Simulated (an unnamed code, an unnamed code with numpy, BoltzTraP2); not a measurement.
## Sr2TeSe (invented, alpha-NaFeO2 type): electron mobility, acoustic against temperature, fitted and tested on a withheld row

System: Sr2TeSe (invented, alpha-NaFeO2 type), 1 Se, 1 Te and 2 Sr in the cell, space group R-3m. Cell as run: a = 7.988, b = 7.988, c = 7.988 Å, angles 33.4, 33.4, 33.4°, 4 atoms. From the study “What limits the mobility in Sr2TeSe (invented, alpha-NaFeO2 type)”.

Method: DFT PBE, scalar-relativistic, plane waves, PAW (unnamed code). Settings shared by all rows: cutoff 420 eV. The relaxation-time mobilities include in-scattering, computed again from the inputs after a first pass without it. The continuum model cannot tell whether a carrier traps itself on a few atoms, as holes do in many halides and oxides. Two models stand side by side: the polaron model dresses the carrier and counts polar modes alone, while the relaxation-time model keeps the bare mass and adds acoustic and impurity scattering, so their mobilities need not agree. Hellwarth's formula also reads low where kT is well under the phonon energy, by about 3kT/2ħω. These are closed-form models on parabolic, isotropic bands, good for trends.

Models at n = N_ionised = 1e16 cm^-3; no intervalley or optical deformation scattering.

Results; the value marked ? is withheld:

| temperature (K) | electron mobility, acoustic (cm²/Vs) |
| --- | --- |
| 100 | 83800 |
| 150 | 45600 |
| 200 | 29600 |
| 300 | 16100 |
| 400 | ? |
| 500 | 7500 |
| 700 | 4530 |

**Question.** Fit the rows given and predict the electron mobility, acoustic at temperature = 400 K.

**Law.** Phonon-limited mobilities often follow a power of the temperature over a limited range, a straight line of ln μ against ln T. Only rows from 200 K up are used. In symbols, ln μ = c0 + c1 ln T, with electron mobility, acoustic in cm²/Vs.

**Fit.** Least squares on 4 rows: the means are 5.94195 for ln T and 9.33083 for ln μ; the sums about the means are Sxx = 0.916402 and Sxy = -1.37266. So c1 = Sxy/Sxx = -1.4979 and c0 = 9.33083 − c1 × 5.94195 = 18.231.

| temperature (K) | ln T | ln μ | computed | fit | computed − fit |
| --- | --- | --- | --- | --- | --- |
| 200 | 5.2983 | 10.2955 | 29600 | 29574.8 | 25.2 |
| 300 | 5.7038 | 9.6866 | 16100 | 16111.3 | -11.3 |
| 500 | 6.2146 | 8.9227 | 7500 | 7496.2 | 3.8 |
| 700 | 6.5511 | 8.4185 | 4530 | 4528.3 | 1.7 |

The exponent is c1 = -1.5, so μ goes as T^-1.5 over this range. This recovers the T^(−3/2) law that the deformation-potential formula has built in.

**Prediction.** At temperature = 400 K, ln T = 5.9915, the fit gives ln μ = 9.2563, so the law predicts 10470.7 cm²/Vs. The computed value is 10500 cm²/Vs, 29.3 above the prediction (0.3 % of it). The row lies between fitted rows, so this is an interpolation.

Measured cost of this study's runs, whether or not they are used above (PBE, Sr2TeSe, 4 atoms), all on 2 threads of AMD EPYC 9R45 (Zen 5), shared host:

| program | run | k-mesh | cutoff | dense mesh | runs | wall time |
| --- | --- | --- | --- | --- | --- | --- |
| unnamed code | SCF | 6×6×6 | 420 eV | – | 1 | 1.4 s |
| unnamed code | cell relaxation | 6×6×6 | 420 eV | – | 1 | 6.7 s |
| unnamed code | cell relaxation | 9×9×9 | 420 eV | – | 2 | 6.9 to 15 s each |
| unnamed code | SCF | 9×9×9 | 420 eV | – | 1 | 2.8 s |
| unnamed code | SCF, dense-mesh levels and bands, from a saved state | 9×9×9 | 420 eV | 18×18×18 | 1 | 17 s |
| unnamed code | SCF and states at listed k-points, from a saved state | 9×9×9 | 420 eV | – | 1 | 6.8 s |
| BoltzTraP2 | BoltzTraP2 interpolation and integration | – | – | 18×18×18 | 1 | 3.8 s |
| unnamed code | relaxation of atoms and states at listed k-points | 6×6×6 | 420 eV | – | 6 | 3.9 to 7.8 s each |
| unnamed code | DFPT phonons | 9×9×9 | 420 eV | – | 1 | 4.6 min |

[Hosts, paths, dates, database ids (printed as entryN), source tags and the programs' standing remarks are cut or masked in the printed files.]
